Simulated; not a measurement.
# The complex V_N-V_Al in AlN (F-43m) at charge −1, part 3 of 3

Wanted: the geometry of V_N-V_Al at charge −1 in AlN (F-43m), and the states that it brings. We take a cell of 54 host atoms with 1 N and 1 Al taken out.

Plane-wave PAW DFT, r2SCAN, HSE06 and PBE0; relaxation and single points of a defect supercell at fixed charge in a uniform background.

So far: The structure; Relaxation, r2SCAN; Relaxation, HSE06.

**4. Single point on the relaxed structure**

Level of this step: plane-wave PAW DFT, HSE06; single point of a supercell at fixed charge in a uniform background; PAW set soft_1.

The relaxed structure is kept and the sampling changed to a 2×2×2 shifted mesh. This run also reports how far each state near the gap is spread, and the spin density at the nuclei.

The sampling is now a 2×2×2 shifted mesh.

Input file qm1_M1.hyb/input.yaml:

```yaml
crystal:
  checkpoint: "../qm1_M1.hrelax.run"
  host: checkpoint
total_charge: -1
basis:
  ecutwfc: 420
  xc_grid: 2
hamiltonian:
  xc: hse06
  pseudopotentials: { kind: paw, paw: { folder: soft_1 } }
kpoints:
  mp_grid: { grid: [2, 2, 2], shift: [0.5, 0.5, 0.5] }
magnetization:
  spin_polarized: true
  initial_magnetization: 1
  spin_locking: { lock_magnetization: hard }
scf:
  occupations: { method: fixed }
  max_iter: 100
output:
  forces: true
  charged_corrections:
    epsilon: 4.64
    static_epsilon: 8.51
    defect_position: [0.375, 0.375, 0.541667]
  eigenvalues: true
  eigenstates: { localisation: true }
  populations: true
  efg: {}
  write_density: true
  write_potential: true
  volumetric_format: npy
checkpoint:
  read: "../qm1_M1.hrelax.run"
  write: "../qm1_M1.hyb.run"
  compress: false
  write_wavefunctions: false
  write_every: 100000
```

The run is started by

```console
> dft run input.yaml --threads 8 --pin off --max-ram 18841MiB --backend cpu --events-out ev --progress --plain --runs-dir out
```

Numbers of over 12 decimals in the logs are rounded to 6 here.

The log of the run:

```text
[...]
Warning: checkpoint.read: spin seed differs: saved <digest>, current <digest>; [...]
[...]
Crystal: 52 atoms, lattice volume = 563.102 Å³
Basis set: ecut = 420 eV, 10969 PW (Γ), exchange–correlation on 128×128×128 points (8 copies of the dense FFT grid, shifted against one another)
Bands: 157, of which v1, the nominal top of the filled ones, is band 105 counted from 1 (104 counted from 0)
Symmetry: 1 space group operations
[...]
k-points: 4 of 8 (time reversal used)
[...]
Stability of the state it starts from, as read at its close in the collinear treatment: not read, because the functional holds exact exchange (a hybrid, or Hartree-Fock), whose exchange loop this test does not read (fock_operator); its run was given moments
[...]
Frozen-core exchange: fock
[...]
E_corr1          = +0.542727  (monopole, q²α_M/2εL)
  F Makov-Payne    = n/a  (the rows are of the electrons' constant alone; dft place-levels tells what screens the charge)
[...]
--- Band table (eV; the first three rows and the last of 8) ---
[...]
[... further k-points left out ...]
--- Löwdin populations: 52 sites ---
  site symbol       q [e]    m [muB]
     0     Al      1.9123     0.0000
     1      N      6.0435    -0.0003
[...]
11      N      6.0549     0.0735
[...]
16     Al      1.9303    -0.0020
[...]
21      N      6.0329     0.0008
  [... 1 atom left out ...]
    23      N      5.7502     0.8067
[...]
26     Al      2.1351     0.0046
    27      N      6.0690     0.0561
  [... 2 atoms left out ...]
    30     Al      2.1453     0.0043
  [... 1 atom left out ...]
    32     Al      1.9249    -0.0016
  [... 4 atoms left out ...]
    37      N      6.0313     0.0010
  [... 4 atoms left out ...]
    42     Al      2.1452     0.0040
  [... 9 atoms left out ...]
  spilling = 0.008303 (of n_electrons = 209.000000)
[key lines of the parts left out:]
Magnetization: 1.0000 μB (105.0000 up, 104.0000 down)
Free energy (F): -24025.370362 eV
Fermi energy:    7.272184 (↑ 7.109704, ↓ 7.272184) eV
```

Run time: 5.4 min. Hardware: 8 threads of Arm Neoverse V2, shared host; peak memory 9.2 GiB.

Under HSE06 at a 2×2×2 shifted mesh the largest force component on this structure is 0.35 eV/Å, so it isn't at rest in these settings.

From eigenstates.tsv, first k-point; energies on the run's zero. The participation number counts the atoms that a state is spread over, of 52; bands count from 0.

| spin | band | energy (eV) | occupation | participation | largest share on | share |
| --- | --- | --- | --- | --- | --- | --- |
| down | 98 | 5.432 | 1.00 | 11.8 | N28 | 0.21 |
| down | 99 | 5.505 | 1.00 | 16.7 | N28 | 0.14 |
| down | 100 | 5.538 | 1.00 | 14.8 | N28 | 0.17 |
| down | 101 | 5.926 | 1.00 | 6.1 | N28 | 0.31 |
| down | 102 | 6.627 | 1.00 | 10.1 | Al31 | 0.16 |
| down | 103 | 7.189 | 1.00 | 4.7 | N28 | 0.37 |
| down | 104 | 8.295 | 0.00 | 2.8 | N24 | 0.58 |
| down | 105 | 10.909 | 0.00 | 18.2 | Al31 | 0.12 |
| down | 106 | 11.270 | 0.00 | 23.9 | Al27 | 0.11 |
| down | 107 | 11.417 | 0.00 | 46.8 | Al3 | 0.04 |
| down | 108 | 11.641 | 0.00 | 43.1 | Al27 | 0.05 |
| up | 99 | 5.403 | 1.00 | 11.8 | N28 | 0.20 |
| up | 100 | 5.491 | 1.00 | 13.7 | N28 | 0.20 |
| up | 101 | 5.516 | 1.00 | 17.1 | N12 | 0.16 |
| up | 102 | 6.139 | 1.00 | 6.3 | N28 | 0.35 |
| up | 103 | 6.623 | 1.00 | 8.8 | N12 | 0.24 |
| up | 104 | 6.979 | 1.00 | 5.3 | N28 | 0.31 |
| up | 105 | 10.896 | 0.00 | 17.7 | Al31 | 0.12 |
| up | 106 | 11.243 | 0.00 | 21.4 | Al27 | 0.12 |
| up | 107 | 11.406 | 0.00 | 46.8 | Al3 | 0.04 |
| up | 108 | 11.622 | 0.00 | 43.1 | Al27 | 0.05 |
| up | 109 | 11.657 | 0.00 | 36.8 | Al43 | 0.07 |

Under HSE06 at the first k-point of a 2×2×2 shifted mesh, the highest filled state is spin down, spread over 5 of 52 atoms, and the lowest empty one, 1.11 eV above it, is spin down, spread over 3 of 52 atoms.

Löwdin populations of the atoms near the centre, and their excess over far atoms of the same element, which can also hold differences between inequivalent host sites (the log counts sites from 0):

| atom | distance from the centre (Å) | electrons | excess |
| --- | --- | --- | --- |
| Al31 | 2.34 | 2.145 | 0.230 |
| Al27 | 2.35 | 2.135 | 0.220 |
| Al43 | 2.35 | 2.145 | 0.230 |
| N12 | 2.52 | 6.055 | 0.015 |
| N28 | 2.53 | 6.069 | 0.029 |
| N24 | 2.61 | 5.750 | -0.290 |
| Al33 | 3.19 | 1.925 | 0.010 |
| Al17 | 3.19 | 1.930 | 0.015 |

The largest moments in the atoms' spheres: N24 0.54, N12 0.05, N52 0.04, N28 0.04, N34 0.04, N30 0.03 μB.

Isotropic hyperfine couplings from the contact spin densities (Fermi contact term with core polarisation, no dipolar part), the largest:

| atom | isotope | distance from the centre (Å) | contact spin density (e/Å³) | A (MHz) |
| --- | --- | --- | --- | --- |
| Al39 | 27Al | 3.23 | -0.173 | -29.9 |
| Al23 | 27Al | 3.24 | -0.165 | -28.5 |
| Al19 | 27Al | 3.93 | -0.163 | -28.1 |
| N24 | 14N | 2.61 | 0.578 | 27.7 |
| N12 | 14N | 2.52 | 0.101 | 4.8 |
| Al27 | 27Al | 2.35 | 0.0276 | 4.8 |
| Al43 | 27Al | 2.35 | 0.0211 | 3.6 |
| N28 | 14N | 2.53 | 0.0679 | 3.3 |
| Al11 | 27Al | 3.21 | -0.0173 | -3.0 |
| Al31 | 27Al | 2.34 | -0.0170 | -2.9 |

Spin density in the ac plane at fractional y = 0.375, through the centre, with atoms of Al and N within 0.45 Å of it.

Ten even steps from '0' (-0.07 × 1e-2 e/Å³) to '9' (7.64 × 1e-2 e/Å³), each cell a mean:
```
00000000000000000000000000
00000000000000000000000000
00000000000000000000000000
00000000000000000000000000
01431000013200000000000000
00893000015820000000000000
00363000001430000000000000
00011000000110000000000000
00000000000000000000000000
00000000000000000000000000
00000000000000000000000000
00000000000000000000000000
00000000000000000000000000
00000000000000000000000000
00000000000000000000000000
00000000000000000000000000
00000000000000000000000000
00000000000000000000000000
00000000000000000000000000
00000000000000000000000000
00000000000000000000000000
00000000000000000000000000
00000000000000000000000000
00000000000000000000000000
```
Columns run along a (9.3 Å), rows up along c (9.3 Å). Atoms in or near the plane, at fractional coordinates: Al at (0.00, 0.00), N at (0.08, 0.08), Al at (0.00, 0.33), N at (0.08, 0.42), Al at (0.00, 0.67), N at (0.06, 0.76), Al at (0.33, 0.99), N at (0.42, 0.09), Al at (0.33, 0.33), N at (0.42, 0.76), Al at (0.67, 0.00), N at (0.75, 0.08), Al at (0.66, 0.33), N at (0.75, 0.42) and more.

Electrostatic potential energy in the ac plane at fractional y = 0.375, through the centre, with atoms of Al and N within 0.45 Å of it. With pseudopotentials it is smooth inside the atoms' cores, unlike the true potential.

Ten even steps from '_' (-29 eV) to '@' (14 eV), each cell a mean:
```
@@****%%%%%%++**%%%%++##%%%%##++##@@**++##%%%%**++%%
**++++##%%%%##++++**++**%%%%%%##++++++++##%%%%%%**++
**++**%%@@@@@@%%**++++##%%@@@@%%##**++**##%%@@@@%%##
**++**%%@@@@@@@@%%##++++%%@@@@%%%%%%**++##%%@@@@@@%%
++....**@@@@@@@@@@##::__--##%%%%%%%%==..::##%%%%%%%%
**::__::%%@@@@@@@@@@==____++##****##++____--##******
++++--==%%@@@@@@@@@@%%++--++++++**++**==..::**++++**
##++##%%@@@@@@@@@@@@@@@@%%%%**++%%%%++******##++**%%
%%****%%@@@@@@@@@@@@@@@@@@@@##++##%%**++##%%%%##++##
++++++##@@@@@@@@@@@@@@@@@@@@%%##++++++++##%%%%%%**++
**++**%%%%@@@@@@@@@@@@@@@@@@@@%%##**++**##%%%%%%%%##
##++**%%%%%%%%@@@@@@@@@@@@@@%%%%%%%%**++##%%%%%%%%%%
##::..--##%%%%%%%%@@@@@@@@%%%%%%%%##--__::##%%%%%%%%
##--____==##**++**##@@@@@@%%**++**##==____--##******
++++--..==**++++++++##%%@@%%++==++++++--..--**++++++
**++****####++**%%**++##%%%%++++%%##++****####++++%%
%%++**%%%%%%**++%%%%++**%%%%##++##%%**++##%%%%**++##
++++++##%%%%##++++++++**%%%%%%**++++++++##%%%%%%**++
**++**%%%%%%%%%%**++++##%%%%%%%%##**++**##%%%%%%%%##
##++**%%%%%%%%%%%%**++**%%%%%%%%%%%%**++##%%%%%%%%%%
##::__--%%%%%%%%%%++....++%%%%%%%%##--__::##%%%%%%%%
##--____==##****##**..__..**##****##==____--####****
++++--..==**++++++**++::::++**==++++**==..--**++++++
##++**######++**%%****######**++%%##++**######++++%%
```
Columns run along a (9.3 Å; values clipped at the 3rd and 97th percentile), rows up along c (9.3 Å). Atoms in or near the plane, at fractional coordinates: Al at (0.00, 0.00), N at (0.08, 0.08), Al at (0.00, 0.33), N at (0.08, 0.42), Al at (0.00, 0.67), N at (0.06, 0.76), Al at (0.33, 0.99), N at (0.42, 0.09), Al at (0.33, 0.33), N at (0.42, 0.76), Al at (0.67, 0.00), N at (0.75, 0.08), Al at (0.66, 0.33), N at (0.75, 0.42) and more.

Valence density in the ac plane at fractional y = 0.375, through the centre, with atoms of Al and N within 0.45 Å of it. It is the smooth field of the valence electrons, not physical close to the nuclei.

Ten even steps from '_' (0.0 e/Å³) to '@' (3.0 e/Å³), each cell a mean:
```
____________________________________________________
____________________________________________________
......__________....::..__________......__________..
--==--..________..::====::________..----::________..
==####--..________::**%%++::______::++%%**::..____..
--##@@**::________..==%%%%==..____..==%%@@**::____..
..--++++::__________..==++==::______::++##**--..____
__..::::..____________..::::..________..::--::..____
__________________________________________....______
____________________________________________________
......____________________________......____________
::----..__________________________..----::__________
::**%%++::________________________::++%%**::..______
::++@@%%==..______________________..==%%@@++::______
..--**##++::..____________________..::++##++--..____
__..::--::....________________________..::--::..____
______....________________________________....______
____________________________________________________
......__________........__________......____________
::==--..________..--==--..________::----::________..
--**%%++::______..--####==..______::++%%**::..____..
::**@@@@==..____..--##@@##--..____..==%%@@++::______
..--**##++::..____..--****==..______::++##++--..____
__..::::::..________..::::::..________..::::::..____
```
Columns run along a (9.3 Å), rows up along c (9.3 Å). Atoms in or near the plane, at fractional coordinates: Al at (0.00, 0.00), N at (0.08, 0.08), Al at (0.00, 0.33), N at (0.08, 0.42), Al at (0.00, 0.67), N at (0.06, 0.76), Al at (0.33, 0.99), N at (0.42, 0.09), Al at (0.33, 0.33), N at (0.42, 0.76), Al at (0.67, 0.00), N at (0.75, 0.08), Al at (0.66, 0.33), N at (0.75, 0.42) and more.

**5. Single point, PBE0**

PBE0 on the same structure is run to see how far the result rests on the functional.

qm1_M1.hyb2/input.yaml, as its differences from qm1_M1.hyb/input.yaml of step 4:

```diff
@@ -8,3 +8,3 @@
 hamiltonian:
-  xc: hse06
+  xc: pbe0
   pseudopotentials: { kind: paw, paw: { folder: soft_1 } }
@@ -26,11 +26,5 @@
   eigenvalues: true
-  eigenstates: { localisation: true }
-  populations: true
-  efg: {}
-  write_density: true
-  write_potential: true
-  volumetric_format: npy
 checkpoint:
   read: "../qm1_M1.hrelax.run"
-  write: "../qm1_M1.hyb.run"
+  write: "../qm1_M1.hyb2.run"
   compress: false
```

The log of the run:

```text
[...]
Warning: checkpoint.read: hamiltonian.xc differs: saved hse06, current pbe0; the SCF iterates under this deck's functional from the saved state
Warning: checkpoint.read: where the exact-exchange loop starts from the saved orbitals it accepts no state on its first cycle, because this run solves another Hamiltonian than the state is shown to have been converged in: a small first step does not show that [...]
[...]
Crystal: 52 atoms, lattice volume = 563.102 Å³
Basis set: ecut = 420 eV, 10969 PW (Γ), exchange–correlation on 128×128×128 points (8 copies of the dense FFT grid, shifted against one another)
Bands: 157, of which v1, the nominal top of the filled ones, is band 105 counted from 1 (104 counted from 0)
Symmetry: 1 space group operations
[...]
k-points: 4 of 8 (time reversal used)
[...]
Frozen-core exchange: fock
[...]
atom   2  N     -0.07125651     0.03302972    -0.08725303
  [... 9 atoms left out ...]
  atom  12  N     -0.08988797     0.01799336    -0.00716747
  [... 4 atoms left out ...]
  atom  17  Al    -0.10168383     0.15136516    -0.37027461
  [... 4 atoms left out ...]
  atom  22  N      0.02017413    -0.00145372    -0.01679394
  [... 1 atom left out ...]
  atom  24  N      0.01261871    -0.02412166    -0.00265775
  [... 2 atoms left out ...]
  atom  27  Al     0.02176698    -0.04708960     0.07389664
  atom  28  N     -0.19407602    -0.10056637    -0.11954530
  [... 2 atoms left out ...]
  atom  31  Al     0.00670903    -0.01035124    -0.02951627
  [... 1 atom left out ...]
  atom  33  Al     0.07570049    -0.09433072    -0.00797315
  [... 4 atoms left out ...]
  atom  38  N      0.02013907    -0.02498536     0.00244729
  [... 4 atoms left out ...]
  atom  43  Al    -0.04532340    -0.08429567     0.07404898
  [... 9 atoms left out ...]
  max |Σ_I F_I| component: 1.01e-4 eV/Å
[...]
E_corr1          = +0.542727  (monopole, q²α_M/2εL)
[...]
--- Band table (eV; the first three rows and the last of 8) ---
[...]
[... further k-points left out ...]
[key lines of the parts left out:]
Magnetization: 1.0000 μB (105.0000 up, 104.0000 down)
Free energy (F): -24031.460400 eV
Fermi energy:    6.898199 (↑ 6.748812, ↓ 6.898199) eV
```

The job ended after 5.7 min (8 threads; peak memory 9.1 GiB; 44 min of CPU time).

Under PBE0 at a 2×2×2 shifted mesh the largest force component on this structure is 0.37 eV/Å, so it isn't at rest in these settings. Filled and empty levels lie 1.51 eV apart.

The largest moments in the atoms' spheres: N24 0.55, N12 0.05, N52 0.04, N28 0.04, N34 0.03, N30 0.03 μB.

**6. Results**

```yaml
charge: −1
total_moment: 1.00 μB, locked in the input
energy_gained_in_the_first_finished_relaxation_of_this_state_as_set_up: 2.39 eV, from the randomly displaced start
largest_displacement_from_the_ideal_sites_hse06: 0.25 Å, counted against the far atoms
atoms_nearest_to_the_centre_hse06: Al 2.34, Al 2.35, Al 2.35, N 2.52, N 2.53, N 2.61 Å
highest_filled_state_at_the_first_k_point: spin down, spread over 5 of 52 atoms
lowest_empty_state_at_the_first_k_point: 1.11 eV above it, spin down, spread over 3 of 52 atoms
largest_moment_in_an_atom_s_sphere: 0.54 μB on N24, 2.6 Å from the centre
largest_moment_in_an_atom_s_sphere: 0.55 μB on N24, 2.6 Å from the centre
```

At charge −1 the cell relaxes by 2.39 eV from its start (a figure that depends in part on that start) in its first finished relaxation; after the last one (HSE06) atoms stand up to 0.25 Å from the ideal sites; at the first k-point the highest filled state is spread over 5 of 52 atoms and the lowest empty one lies 1.11 eV above it. The energy fell by 2.392 eV from the randomly displaced start; against the sites as typed, N24 ends farthest off, by 0.22 Å, once the mean shift is taken out. Under HSE06, from the first step to the last the energy fell by 0.014 eV, and the largest move was 0.033 Å (N12). Under HSE06 at a 2×2×2 shifted mesh the largest force component on this structure is 0.35 eV/Å, so it isn't at rest in these settings. Limits: the structures are those of HSE06; force components of up to 0.37 eV/Å remain in a run at the final settings.

[Logs are printed without paths, hosts, clocks, repeated set-up lines and the standing remarks that a program may print on its own settings, such as how far it seeks lower states.]

[Hosts, paths, dates, database ids (printed as entryN), source tags and the programs' standing remarks are cut or masked in the printed files.]

[A defect's name tells the site on which it was built; relaxed atoms can leave that site.]

[For some hosts the program warned that the k-mesh of the response run may be too coarse for force constants and the static dielectric constant; such warnings are not shown here.]
